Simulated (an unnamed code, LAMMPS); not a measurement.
# F in place of O at several sites of amorphous ZrO2 at 4.68 g/cm^3 (84 atoms), part 2 of 3

Aim: make F in place of O at several sites of amorphous ZrO2 at 4.68 g/cm^3 (84 atoms), relax each, and compare their energies.

unnamed code; Kohn-Sham DFT, PBE, PAW (set soft_2), plane waves.

The cell: 28 Zr and 56 O. The quench rate of 50 K/ps far exceeds what a furnace or splat quench reaches. The network of bonds at the start is that of the classical potential that made the cell. The Brillouin zone is sampled at Γ only, in a cell whose shortest periodic width is 11 Å.

So far. Step 2 (Single point at the start): The r.m.s. force at the start is 0.48 eV/Å. Step 3 (Relaxation): The relaxation converged after 7 steps, 2.02 eV below its start, with a largest force component of 0.032 eV/Å.

## (5) F on a site of O, site O74

The site has 2 bonded neighbours (Zr2) at 1.98 Å on average, by cutoffs that count no bonds between two metal atoms or like ions. The change is made in the relaxed cell and the atoms are relaxed again, with spin allowed.

Input file input.yaml:

```yaml
crystal:
  lattice:
    - [10.6975, 0.0, 0.0]
    - [0.0, 10.6975, 0.0]
    - [0.0, 0.0, 10.6975]
  atoms:
    [... atom lines 1 to 70 left out ...]
    - { symbol: O, position: [0.79126, 0.53759, 0.95998] }
    - { symbol: O, position: [0.31055, 0.33843, 0.48775] }
    - { symbol: O, position: [0.02755, 0.63302, 0.83232] }
    - { symbol: F, position: [0.89167, 0.83199, 0.38116], spin: 0.6 }
    - { symbol: O, position: [0.20432, 0.09274, 0.24495] }
    - { symbol: O, position: [0.2856, 0.78421, 0.13121] }
    - { symbol: O, position: [0.34717, 0.3486, 0.20028] }
    [... atom lines 78 to 84 left out ...]
magnetization:
  spin_polarized: true
kpoints:
  mp_grid: { grid: [1, 1, 1] }
hamiltonian:
  xc: pbe
scf:
  occupations: { method: fermi_dirac, width: 0.025 }
  lower_state_search: "off"
output:
  forces: true
  eigenvalues: true
relax:
  f_tol: 0.05
  max_steps: 90
```

The run is started by

```sh
$ dft run input.yaml --threads 4 --pin off --max-ram 8192MiB --backend cpu --events-out ev --progress --plain --runs-dir out
```

Numbers of over 12 decimals in the logs are rounded to 6 here.

Output:

```text
[...]
Crystal: 84 atoms, lattice volume = 1224.185 Å³
Basis set: ecut = 420 eV, 23847 PW (Γ), exchange–correlation on 144×144×144 points (8 copies of the dense FFT grid, shifted against one another)
Bands: 422, of which v1, the nominal top of the filled ones, is band 337 counted from 1 (336 counted from 0)
Symmetry: 1 space group operations
[...]
k-points: 1
[...]
Starting moments: Σ|m| = 1.8 μB on 3 of 84 sites
[...]
SCF iter   1: F=—  HF=-149313.628872 eV  |F-HF|=—  |Δ(HF+E_count)|=         —  Δρ=4.07e-2 (↑4.07e-2 ↓3.50e-2)  dr2=9.29e1  dr2_m=5.07e-1  M=0.037 μB ∫|m|=0.368 μB  β_m=0.30  ethr=3.10e-3  ⟨swp⟩=5.0  Hψ=3159  notcnv=0  defer=72
[...]
spin=Collinear: Resta preconditioning applied to the charge; magnetization (m = ρ↑ − ρ↓) channel mixes plain (no charge-response kernel on spin).
SCF iter   2: F=—  HF=-149301.969917 eV  |F-HF|=—  |Δ(HF+E_count)|=    1.17e1  Δρ=2.04e-2 (↑1.98e-2 ↓2.04e-2)  dr2=2.66e1  dr2_m=3.41e-1  M=0.060 μB ∫|m|=0.234 μB  β_m=0.30  ethr=3.10e-3  ⟨swp⟩=3.5  Hψ=1600  notcnv=0  defer=114
[...]
SCF iter  11: F=—  HF=-149297.196002 eV  |F-HF|=—  |Δ(HF+E_count)|=   1.21e-3  Δρ=1.68e-4 (↑1.68e-4 ↓1.67e-4)  dr2=6.54e-4  dr2_m=1.96e-4  M=0.979 μB ∫|m|=1.078 μB  β_m=0.30  ethr=1.12e-6  ⟨swp⟩=2.0  Hψ=1379  notcnv=0  defer=103
[...]
spin-set hold released at iteration 11 (site moments contracting): the magnetisation degrees of freedom join the quasi-Newton model from the next iteration; the mixer history was flushed
SCF iter  12: F=—  HF=-149297.196612 eV  |F-HF|=—  |Δ(HF+E_count)|=   6.10e-4  Δρ=1.55e-4 (↑1.55e-4 ↓1.27e-4)  dr2=4.91e-4  dr2_m=1.51e-4  M=0.980 μB ∫|m|=1.083 μB  β_m=0.65  ethr=9.71e-8  ⟨swp⟩=2.0  Hψ=1270  notcnv=0  defer=103
[...]
SCF iter  16: F=-149297.197792 eV  HF=-149297.197792 eV  |F-HF|=5.00e-7  |Δ(HF+E_count)|=   1.08e-5  Δρ=1.03e-5 (↑1.03e-5 ↓7.75e-6)  dr2=5.45e-6  dr2_m=1.52e-7  M=0.983 μB ∫|m|=1.100 μB  ethr=2.67e-9  ⟨swp⟩=2.0  Hψ=2584  notcnv=0
SCF 1 converged in 16 iterations: F = -149297.197792 eV  dr2 = 5.45e-6
[...]
relax step   1: F+E_penalty+E_count = -149297.19779178 eV  Δ(F+E_penalty+E_count) = +0.000e0 eV  max|allowed force component| = 3.123e0 eV/Å  Δτ_max = 0.0000 Å  (16 SCF iters, dr2 threshold 6.25e-5 eV, accepted)
[... from here on, the SCF cycles and remarks between the steps are left out ...]
relax step   2: F+E_penalty+E_count = -149297.73635789 eV  Δ(F+E_penalty+E_count) = -5.386e-1 eV  max|allowed force component| = 4.318e-1 eV/Å  Δτ_max = 0.1524 Å  (8 SCF iters, dr2 threshold 1.00e-4 eV, accepted)
relax step   3: F+E_penalty+E_count = -149297.89009198 eV  Δ(F+E_penalty+E_count) = -1.537e-1 eV  max|allowed force component| = 3.058e-1 eV/Å  Δτ_max = 0.0664 Å  (9 SCF iters, dr2 threshold 1.17e-5 eV, accepted)
relax step   4: F+E_penalty+E_count = -149297.93955857 eV  Δ(F+E_penalty+E_count) = -4.947e-2 eV  max|allowed force component| = 3.720e-1 eV/Å  Δτ_max = 0.1884 Å  (12 SCF iters, dr2 threshold 5.85e-6 eV, accepted)
relax step   5: F+E_penalty+E_count = -149297.99162712 eV  Δ(F+E_penalty+E_count) = -5.207e-2 eV  max|allowed force component| = 1.333e-1 eV/Å  Δτ_max = 0.1132 Å  (6 SCF iters, dr2 threshold 6.94e-5 eV, accepted)
relax step   6: F+E_penalty+E_count = -149297.94389978 eV  Δ(F+E_penalty+E_count) = +4.773e-2 eV  max|allowed force component| = 2.741e-1 eV/Å  Δτ_max = 0.2000 Å  (12 SCF iters, rejected (line search))
relax step   7: F+E_penalty+E_count = -149298.02409406 eV  Δ(F+E_penalty+E_count) = -3.247e-2 eV  max|allowed force component| = 1.121e-1 eV/Å  Δτ_max = 0.0954 Å  (11 SCF iters, accepted)
relax step   8: F+E_penalty+E_count = -149298.03684450 eV  Δ(F+E_penalty+E_count) = -1.275e-2 eV  max|allowed force component| = 1.991e-1 eV/Å  Δτ_max = 0.0333 Å  (10 SCF iters, accepted)
relax step   9: F+E_penalty+E_count = -149298.06029059 eV  Δ(F+E_penalty+E_count) = -2.345e-2 eV  max|allowed force component| = 1.847e-1 eV/Å  Δτ_max = 0.0395 Å  (7 SCF iters, dr2 threshold 2.80e-5 eV, accepted)
relax step  10: F+E_penalty+E_count = -149298.08515264 eV  Δ(F+E_penalty+E_count) = -2.486e-2 eV  max|allowed force component| = 1.683e-1 eV/Å  Δτ_max = 0.0486 Å  (7 SCF iters, dr2 threshold 2.93e-5 eV, accepted)
relax step  11: F+E_penalty+E_count = -149298.09699632 eV  Δ(F+E_penalty+E_count) = -1.184e-2 eV  max|allowed force component| = 1.661e-1 eV/Å  Δτ_max = 0.0397 Å  (6 SCF iters, dr2 threshold 2.35e-5 eV, accepted)
relax step  12: F+E_penalty+E_count = -149298.10861480 eV  Δ(F+E_penalty+E_count) = -1.162e-2 eV  max|allowed force component| = 7.482e-2 eV/Å  Δτ_max = 0.0249 Å  (5 SCF iters, dr2 threshold 2.29e-5 eV, accepted)
relax step  13: F+E_penalty+E_count = -149298.11223206 eV  Δ(F+E_penalty+E_count) = -3.617e-3 eV  max|allowed force component| = 6.904e-2 eV/Å  Δτ_max = 0.0191 Å  (8 SCF iters, accepted)
relax step  14: F+E_penalty+E_count = -149298.11519638 eV  Δ(F+E_penalty+E_count) = -2.964e-3 eV  max|allowed force component| = 7.174e-2 eV/Å  Δτ_max = 0.0195 Å  (8 SCF iters, accepted)
relax step  15: F+E_penalty+E_count = -149298.11792695 eV  Δ(F+E_penalty+E_count) = -2.731e-3 eV  max|allowed force component| = 4.732e-2 eV/Å  Δτ_max = 0.0262 Å  (6 SCF iters, dr2 threshold 4.38e-6 eV, accepted)
relax step  16: F+E_penalty+E_count = -149298.11792866 eV  Δ(F+E_penalty+E_count) = -1.709e-6 eV  max|allowed force component| = 4.728e-2 eV/Å  Δτ_max = 0.0000 Å  (4 SCF iters, accepted)
SCF converged after 4 iterations
Magnetization: 1.0000 μB (337.0000 up, 336.0000 down)
Absolute magnetization: 1.0798 μB (∫|ρ↑−ρ↓|, with the PAW one-centre terms)
[...]
Per-site moments (μB) at R_I (Å): [(0.00254901, 0.838569), (0.00246504, 0.829509), (0.00340951, 0.837782), (0.149669, 0.844300), (0.000336798, 0.845704), [...]
Free energy (F): -149298.117929 eV
[...]
Internal energy: -149298.117907 eV  (E = F + TS)
E sigma→0 (E₀):  -149298.117918 eV
Entropy (-TS):   -0.000021 eV (-0.000 meV/atom)
Fermi energy:    10.701925 eV
[...]
--- Forces (eV/Å), atoms counted from 1 ---
  atom   1  Zr     0.00348644     0.00288768    -0.00438305
  atom   2  Zr     0.01212025     0.01096083    -0.00389977
  atom   3  Zr     0.01961015    -0.00363888    -0.02335255
  atom   4  Zr     0.03402919     0.01683909    -0.01358296
  atom   5  Zr     0.00535381     0.00323179     0.00094881
  atom   6  Zr     0.00581824     0.00908038     0.00416193
  atom   7  Zr    -0.01385354    -0.00774579     0.00793173
  atom   8  Zr    -0.00859543    -0.00823745    -0.00017088
  atom   9  Zr     0.02675636     0.00735896     0.01850148
  atom  10  Zr    -0.00563155     0.01698703     0.00007490
  atom  11  Zr    -0.00482300     0.00319797     0.00266450
  atom  12  Zr     0.00202022     0.00645003     0.00157032
  atom  13  Zr    -0.01633038     0.00800878     0.01434678
  atom  14  Zr     0.03325973    -0.01976018     0.01477660
[...]
atom  83  O     -0.00050353    -0.00823955    -0.00361719
  atom  84  O     -0.00349125    -0.00403641     0.00281736
  max |Σ_I F_I| component: 3.41e-5 eV/Å
--- Band table (eV) ---
[...]
--- Relaxed structure (16 steps of the walk, 15 accepted, 0 SCFs on fresh bases) ---
  F+E_penalty+E_count = -149298.11792866 eV   max|allowed force component| = 4.728e-2 eV/Å
  atoms:
    - { symbol: Zr, position: [0.635141, 0.836549, 0.208613] }
    - { symbol: Zr, position: [0.331133, 0.206002, 0.342213] }
    - { symbol: Zr, position: [0.173637, 0.430059, 0.141530] }
    - { symbol: Zr, position: [0.688101, 0.202226, 0.225395] }
[...]
- { symbol: O, position: [0.428238, 0.592873, 0.191703] }
```

Wall time 36 min (4 threads of Intel Xeon at 2.50GHz (Skylake/Cascade Lake), shared host); peak memory 2.9 GiB.

The relaxation converged after 16 steps, 0.920 eV below its start, with a largest force component of 0.047 eV/Å.

Local excerpt of 14 atoms (numbers count through the whole input) about the F atom, after relaxation; x, y, z are measured from there.

```tsv
atom	x	y	z	distance (Å)	bonds	moment (μB)
F74	0.00	0.00	0.00	0.00	2	0.00
Zr15	1.31	-1.45	-0.72	2.08	6	0.00
Zr13	-0.54	1.86	1.18	2.27	6	0.01
O61	-2.30	1.26	0.38	2.65	3	0.00
O54	1.47	2.20	0.64	2.72	3	0.00
O66	0.15	0.47	2.73	2.77	3	0.00
O59	1.40	-2.25	1.28	2.94	3	0.00
O65	2.94	-0.06	-0.28	2.96	4	0.00
O70	-2.49	-1.58	-0.57	3.00	2	0.00
O57	0.00	-2.90	-1.16	3.12	2	0.00
O29	0.94	1.92	-2.33	3.16	3	0.00
O79	1.57	-0.83	-2.67	3.21	3	0.00
O68	-1.08	-0.36	-3.05	3.26	3	0.00
Zr1	-2.74	0.04	-1.78	3.27	6	0.00
```

The column of bonds counts only the pairs O-Zr within 2.88 Å, Zr-F within 2.71 Å; other neighbours, such as metal atoms beside each other in a compound, aren't counted, and periodic images can show an atom twice.

The largest move is 0.26 Å, by O48.

## (6) F on a site of O, site O65

The site has 4 bonded neighbours (Zr4) at 2.29 Å on average. 

Input and log are left out; they have the form of those shown for this kind of step.

Elapsed: 17 min, on 4 threads of Intel Xeon at 2.50GHz (Skylake/Cascade Lake), shared host; peak memory 2.9 GiB.

The relaxation converged after 11 steps, 1.06 eV below its start, with a largest force component of 0.049 eV/Å.

A closer look about the F atom, after relaxation: 10 atoms, nearest first, numbered in the order of the input, with positions taken from that point.

```tsv
atom	x	y	z	distance (Å)	bonds	moment (μB)
F65	0.00	0.00	0.00	0.00	4	0.00
Zr26	1.79	-1.42	-0.57	2.35	6	0.01
Zr15	-1.85	-1.44	-0.40	2.38	6	0.04
Zr12	0.09	1.48	2.15	2.61	6	0.00
Zr16	-0.16	1.12	-2.36	2.62	6	0.00
O76	1.20	-0.46	-2.40	2.72	3	0.00
O30	-0.04	-2.73	-0.74	2.82	4	0.00
O54	-1.46	2.30	0.96	2.89	3	0.00
O79	-1.46	-0.79	-2.38	2.90	3	0.00
O74	-2.98	0.06	0.29	3.00	2	0.00
```

The column of bonds counts only the pairs O-Zr within 2.82 Å, Zr-F within 2.71 Å; other neighbours, such as metal atoms beside each other in a compound, aren't counted, and periodic images can show an atom twice.

The largest move is 0.51 Å, by O34.

## (7) F on a site of O, site O61

The site has 3 bonded neighbours (Zr3) at 2.17 Å on average. 

Input and log are left out; they have the form of those shown for this kind of step.

Run time: 18 min. Hardware: 4 threads of Intel Xeon at 2.50GHz (Skylake/Cascade Lake), shared host; peak memory 2.9 GiB; 62 min of CPU time.

The relaxation converged after 14 steps, 1.17 eV below its start, with a largest force component of 0.044 eV/Å.

The surroundings of the F atom, after relaxation, nearest first, numbered as they follow in the input and with coordinates relative to it.

```tsv
atom	x	y	z	distance (Å)	bonds	moment (μB)
F61	0.00	0.00	0.00	0.00	2	0.00
Zr13	2.01	0.28	0.52	2.10	6	0.00
Zr8	-2.09	0.00	0.34	2.12	6	0.00
O49	-1.44	-0.31	2.21	2.66	2	0.00
O31	1.68	1.89	-0.86	2.67	3	-0.01
O74	2.33	-1.44	-0.49	2.78	2	0.00
O43	0.08	0.31	-2.81	2.83	3	0.00
O52	-2.18	-1.26	-1.32	2.85	3	0.00
O48	-1.84	1.87	-1.17	2.87	3	0.00
Zr1	-0.53	-1.67	-2.67	3.19	5	0.02
Zr4	0.27	2.33	-2.28	3.27	6	0.20
```

The column of bonds counts only the pairs O-Zr within 2.83 Å, Zr-F within 2.71 Å; other neighbours, such as metal atoms beside each other in a compound, aren't counted, and periodic images can show an atom twice.

The largest move is 0.45 Å, by F61.

## (8) F on a site of O, site O52

The site has 3 bonded neighbours (Zr3) at 2.11 Å on average. 

input.yaml, the sections that differ from step 5:

```yaml
crystal:
  lattice:
    - [10.6975, 0.0, 0.0]
    - [0.0, 10.6975, 0.0]
    - [0.0, 0.0, 10.6975]
  atoms:
    [... atom lines 1 to 48 left out ...]
    - { symbol: O, position: [0.55448, 0.93948, 0.64725] }
    - { symbol: O, position: [0.50999, 0.26129, 0.71234] }
    - { symbol: O, position: [0.90959, 0.12785, 0.91594] }
    - { symbol: F, position: [0.46231, 0.85202, 0.31218], spin: 0.6 }
    - { symbol: O, position: [0.66613, 0.27678, 0.04363] }
    - { symbol: O, position: [0.03317, 0.04189, 0.43572] }
    - { symbol: O, position: [0.75083, 0.40553, 0.50313] }
    [... atom lines 56 to 84 left out ...]
# magnetization, kpoints, hamiltonian, scf, output, relax: as in step 5
```

Output:

```text
[...]
Crystal: 84 atoms, lattice volume = 1224.185 Å³
Basis set: ecut = 420 eV, 23847 PW (Γ), exchange–correlation on 144×144×144 points (8 copies of the dense FFT grid, shifted against one another)
Bands: 422, of which v1, the nominal top of the filled ones, is band 337 counted from 1 (336 counted from 0)
Symmetry: 1 space group operations
[...]
k-points: 1
[...]
Starting moments: Σ|m| = 2.4 μB on 4 of 84 sites
[...]
SCF iter   1: F=—  HF=-149313.072523 eV  |F-HF|=—  |Δ(HF+E_count)|=         —  Δρ=3.95e-2 (↑3.95e-2 ↓3.37e-2)  dr2=8.75e1  dr2_m=6.53e-1  M=0.031 μB ∫|m|=0.387 μB  β_m=0.30  ethr=3.10e-3  ⟨swp⟩=5.0  Hψ=3105  notcnv=0  defer=77
[...]
SCF iter   3: F=—  HF=-149297.909568 eV  |F-HF|=—  |Δ(HF+E_count)|=    3.77e0  Δρ=1.35e-2 (↑1.25e-2 ↓1.35e-2)  dr2=1.02e1  dr2_m=2.07e-1  M=0.178 μB ∫|m|=0.403 μB  β_m=0.30  ethr=3.10e-3  ⟨swp⟩=3.0  Hψ=1209  notcnv=0  defer=108
[...]
SCF iter   9: F=—  HF=-149296.578471 eV  |F-HF|=—  |Δ(HF+E_count)|=   1.39e-2  Δρ=9.03e-4 (↑9.03e-4 ↓7.65e-4)  dr2=1.54e-2  dr2_m=5.34e-3  M=0.818 μB ∫|m|=0.886 μB  β_m=0.30  ethr=1.21e-5  ⟨swp⟩=3.5  Hψ=1180  notcnv=0  defer=102
[...]
SCF iter  11: F=—  HF=-149296.598674 eV  |F-HF|=—  |Δ(HF+E_count)|=   1.16e-2  Δρ=3.71e-4 (↑3.71e-4 ↓1.56e-4)  dr2=7.01e-3  dr2_m=4.02e-4  M=0.858 μB ∫|m|=0.938 μB  β_m=0.62  ethr=1.24e-6  ⟨swp⟩=2.5  Hψ=1412  notcnv=0  defer=102
[...]
SCF iter  15: F=-149296.602155 eV  HF=-149296.602159 eV  |F-HF|=3.80e-6  |Δ(HF+E_count)|=   1.95e-5  Δρ=2.14e-5 (↑2.14e-5 ↓1.22e-5)  dr2=2.11e-5  dr2_m=1.41e-6  M=0.876 μB ∫|m|=0.965 μB  β_m=0.78  ethr=9.29e-9  ⟨swp⟩=13.0  Hψ=3997  notcnv=0
SCF iter  16: F=-149296.602166 eV  HF=-149296.602166 eV  |F-HF|=8.05e-8  |Δ(HF+E_count)|=   6.81e-6  Δρ=1.16e-5 (↑1.16e-5 ↓5.75e-6)  dr2=4.38e-6  dr2_m=3.94e-7  M=0.875 μB ∫|m|=0.963 μB  ethr=3.13e-9  ⟨swp⟩=2.5  Hψ=2596  notcnv=0
SCF 1 converged in 16 iterations: F = -149296.602166 eV  dr2 = 4.38e-6
[...]
relax step   1: F+E_penalty+E_count = -149296.60216618 eV  Δ(F+E_penalty+E_count) = +0.000e0 eV  max|allowed force component| = 2.634e0 eV/Å  Δτ_max = 0.0000 Å  (16 SCF iters, dr2 threshold 6.25e-5 eV, accepted)
[... from here on, the SCF cycles and remarks between the steps are left out ...]
relax step   2: F+E_penalty+E_count = -149297.30140514 eV  Δ(F+E_penalty+E_count) = -6.992e-1 eV  max|allowed force component| = 6.632e-1 eV/Å  Δτ_max = 0.1541 Å  (9 SCF iters, dr2 threshold 1.00e-4 eV, accepted)
relax step   3: F+E_penalty+E_count = -149297.47213513 eV  Δ(F+E_penalty+E_count) = -1.707e-1 eV  max|allowed force component| = 2.307e-1 eV/Å  Δτ_max = 0.1130 Å  (9 SCF iters, dr2 threshold 2.75e-5 eV, accepted)
relax step   4: F+E_penalty+E_count = -149297.52569597 eV  Δ(F+E_penalty+E_count) = -5.356e-2 eV  max|allowed force component| = 1.809e-1 eV/Å  Δτ_max = 0.0737 Å  (12 SCF iters, dr2 threshold 3.37e-6 eV, accepted)
relax step   5: F+E_penalty+E_count = -149297.55565687 eV  Δ(F+E_penalty+E_count) = -2.996e-2 eV  max|allowed force component| = 3.918e-1 eV/Å  Δτ_max = 0.2000 Å  (9 SCF iters, dr2 threshold 3.96e-6 eV, accepted)
relax step   6: F+E_penalty+E_count = -149297.62671333 eV  Δ(F+E_penalty+E_count) = -7.106e-2 eV  max|allowed force component| = 1.952e-1 eV/Å  Δτ_max = 0.0342 Å  (6 SCF iters, dr2 threshold 9.44e-5 eV, accepted)
relax step   7: F+E_penalty+E_count = -149297.57400696 eV  Δ(F+E_penalty+E_count) = +5.271e-2 eV  max|allowed force component| = 1.133e0 eV/Å  Δτ_max = 0.1601 Å  (8 SCF iters, dr2 threshold 9.45e-6 eV, rejected (line search))
relax step   8: F+E_penalty+E_count = -149297.69275571 eV  Δ(F+E_penalty+E_count) = -6.604e-2 eV  max|allowed force component| = 1.508e-1 eV/Å  Δτ_max = 0.0652 Å  (11 SCF iters, accepted)
relax step   9: F+E_penalty+E_count = -149297.71026807 eV  Δ(F+E_penalty+E_count) = -1.751e-2 eV  max|allowed force component| = 2.863e-1 eV/Å  Δτ_max = 0.0954 Å  (7 SCF iters, dr2 threshold 5.64e-6 eV, accepted)
relax step  10: F+E_penalty+E_count = -149297.72696782 eV  Δ(F+E_penalty+E_count) = -1.670e-2 eV  max|allowed force component| = 1.392e-1 eV/Å  Δτ_max = 0.0169 Å  (5 SCF iters, dr2 threshold 4.90e-5 eV, accepted)
relax step  11: F+E_penalty+E_count = -149297.73941209 eV  Δ(F+E_penalty+E_count) = -1.244e-2 eV  max|allowed force component| = 5.841e-2 eV/Å  Δτ_max = 0.0417 Å  (7 SCF iters, dr2 threshold 4.58e-6 eV, accepted)
relax step  12: F+E_penalty+E_count = -149297.75066650 eV  Δ(F+E_penalty+E_count) = -1.125e-2 eV  max|allowed force component| = 8.048e-2 eV/Å  Δτ_max = 0.0952 Å  (10 SCF iters, accepted)
relax step  13: F+E_penalty+E_count = -149297.75530383 eV  Δ(F+E_penalty+E_count) = -4.637e-3 eV  max|allowed force component| = 6.708e-2 eV/Å  Δτ_max = 0.0306 Å  (8 SCF iters, accepted)
relax step  14: F+E_penalty+E_count = -149297.75819135 eV  Δ(F+E_penalty+E_count) = -2.888e-3 eV  max|allowed force component| = 4.304e-2 eV/Å  Δτ_max = 0.0110 Å  (5 SCF iters, dr2 threshold 3.13e-6 eV, accepted)
relax step  15: F+E_penalty+E_count = -149297.75819228 eV  Δ(F+E_penalty+E_count) = -9.350e-7 eV  max|allowed force component| = 4.298e-2 eV/Å  Δτ_max = 0.0000 Å  (4 SCF iters, accepted)
SCF converged after 4 iterations
Magnetization: 1.0000 μB (337.0000 up, 336.0000 down)
Absolute magnetization: 1.0749 μB (∫|ρ↑−ρ↓|, with the PAW one-centre terms)
[...]
Per-site moments (μB) at R_I (Å): [(0.00121324, 0.832304), (0.00994745, 0.819890), (0.00317028, 0.842648), (0.142228, 0.846693), (0.00025207, 0.851088), [...]
Free energy (F): -149297.758192 eV
[...]
Internal energy: -149297.758187 eV  (E = F + TS)
E sigma→0 (E₀):  -149297.758190 eV
Entropy (-TS):   -0.000005 eV (-0.000 meV/atom)
Fermi energy:    10.687791 eV
[...]
Σ components = -149297.758192   (vs F -149297.758192, Δ=0.00e0)
--- Forces (eV/Å), atoms counted from 1 ---
  atom   1  Zr    -0.01580797     0.00240343     0.00111602
  atom   2  Zr     0.00777800     0.01392099     0.00256315
  atom   3  Zr     0.00622143     0.01760941     0.01593706
  atom   4  Zr    -0.00045605     0.03547903    -0.00826319
[...]
atom  84  O     -0.00609297     0.00140098     0.02251661
  max |Σ_I F_I| component: 2.76e-5 eV/Å
--- Band table (eV) ---
[...]
--- Relaxed structure (15 steps of the walk, 14 accepted, 0 SCFs on fresh bases) ---
  F+E_penalty+E_count = -149297.75819228 eV   max|allowed force component| = 4.298e-2 eV/Å
  atoms:
    - { symbol: Zr, position: [0.643380, 0.835360, 0.202691] }
    - { symbol: Zr, position: [0.337679, 0.202519, 0.341794] }
    - { symbol: Zr, position: [0.172092, 0.432249, 0.141616] }
    - { symbol: Zr, position: [0.688968, 0.203791, 0.226152] }
[...]
- { symbol: O, position: [0.426367, 0.589571, 0.191797] }
```

Run time: 17 min. Hardware: 4 threads; peak memory 2.9 GiB.

The relaxation converged after 15 steps, 1.16 eV below its start, with a largest force component of 0.043 eV/Å.

A closer look about the F atom, after relaxation: 10 atoms, nearest first, numbered in the order of the input, with positions taken from that point.

```tsv
atom	x	y	z	distance (Å)	bonds	moment (μB)
F52	0.00	0.00	0.00	0.00	3	0.00
Zr1	2.00	-0.40	-0.93	2.24	6	0.00
Zr8	0.44	0.96	2.06	2.31	6	0.00
Zr26	-1.39	-1.85	0.37	2.34	7	0.00
O34	-0.68	-0.80	2.27	2.50	3	0.00
O76	-1.80	-0.96	-1.66	2.63	3	0.00
O61	2.27	0.70	1.25	2.69	3	0.00
O39	0.83	-0.61	-2.64	2.83	3	0.00
O70	2.01	-2.00	0.31	2.85	2	0.00
O48	0.61	2.90	0.66	3.04	3	0.01
```

The column of bonds counts only the pairs O-Zr within 2.82 Å, Zr-F within 2.73 Å; other neighbours, such as metal atoms beside each other in a compound, aren't counted, and periodic images can show an atom twice.

The largest move is 0.61 Å, by O34.

## (9) F on a site of O, site O51

The site has 3 bonded neighbours (Zr3) at 2.22 Å on average. 

Input and log are left out; they have the form of those shown for this kind of step.

Run time: 6.7 min. Hardware: 4 threads of Intel Xeon at 2.50GHz (Skylake/Cascade Lake), shared host; peak memory 2.9 GiB; 24 min of CPU time.

The relaxation converged after 7 steps, 0.738 eV below its start, with a largest force component of 0.044 eV/Å.

A closer look about the F atom, after relaxation: 11 atoms, nearest first, numbered in the order of the input, with positions taken from that point.

```tsv
atom	x	y	z	distance (Å)	bonds
F51	0.00	0.00	0.00	0.00	3
Zr24	0.44	-1.30	-1.72	2.20	5
Zr21	-0.88	-1.77	1.19	2.31	6
Zr7	-0.58	2.45	0.65	2.60	7
O60	-2.37	-1.19	-0.31	2.66	3
O46	0.64	2.40	-1.03	2.69	3
O29	0.72	-1.27	2.47	2.87	3
O69	-0.28	1.40	2.51	2.89	3
O35	0.16	-2.93	-0.26	2.94	3
O36	-0.59	0.00	-3.00	3.05	3
O81	-1.94	2.18	-1.10	3.12	4
```

The column of bonds counts only the pairs O-Zr within 2.88 Å, Zr-F within 2.71 Å; other neighbours, such as metal atoms beside each other in a compound, aren't counted, and periodic images can show an atom twice.

The largest move is 0.19 Å, by Zr21.

(Part 2 of 3 ends here.)

[Logs are printed without paths, hosts, clocks, repeated set-up lines and the standing remarks that a program may print on its own settings, such as how far it seeks lower states.]

[Hosts, paths, dates, database ids (printed as entryN), source tags and the programs' standing remarks are cut or masked in the printed files.]
